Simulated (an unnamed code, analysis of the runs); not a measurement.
Records of electronic-structure calculations.

## From contact to tunnelling in a linear Tc chain

The cell holds 12 atoms: 12 Tc. Its edges and angles: a = 7.500 Å, b = 7.500 Å, c = 25.928 Å, α = 90.0°, β = 90.0°, γ = 90.0°. Vacuum lies along a and b. The structure's axis is c.

```yaml
method: DFT revPBE, plane waves, PAW; transmission of a junction in a chain (and 5 further levels or steps)
program: the unnamed code and analysis of the runs above
settings_of_one_run: stretch of the bond -0.2 Å, cutoff 500 eV, 1×1×5 k-mesh, smearing width 0.05 eV
cost: 12 runs, 5 min in all on 4 threads of AMD EPYC 9R45, shared host (the runs of this entry)
notes: The program’s warnings: xc potential rough in thin density. A junction with open d shells ran without spin, and none was tried there; atoms at the junction may want a moment. The lead’s cell of one atom keeps the chain straight and evenly spaced; a zigzag or dimerised form may lie lower.
conductance_bond_stretched_by_minus_0p2_a: 5.74 G₀
conductance_bond_stretched_by_0p3_a: 5.27 G₀
conductance_bond_stretched_by_0p7_a: 3.12 G₀
conductance_bond_stretched_by_1p2_a: 1.53 G₀
conductance_bond_stretched_by_1p8_a: 0.923 G₀
conductance_bond_stretched_by_2p5_a: 0.456 G₀
conductance_bond_stretched_by_3p3_a: 0.132 G₀
conductance_bond_stretched_by_4p2_a: 0.0268 G₀
mean_slope_of_ln_g_over_the_4_widest_gaps: 1.49 per Å, one decade in 1.54 Å
```

The conductance falls from 5.74 G₀ to 0.0268 G₀ as the bond goes from -0.2 to 4.2 Å of stretch. The fit over the 4 widest gaps begins near contact or bends, so its slope of 1.49 per Å is a mean and no vacuum decay constant.

[Logs are printed without paths, hosts, clocks, repeated set-up lines and the standing remarks that a program may print on its own settings, such as how far it seeks lower states.]

[Hosts, paths, dates, database ids (printed as entryN), source tags and the programs' standing remarks are cut or masked in the printed files.]
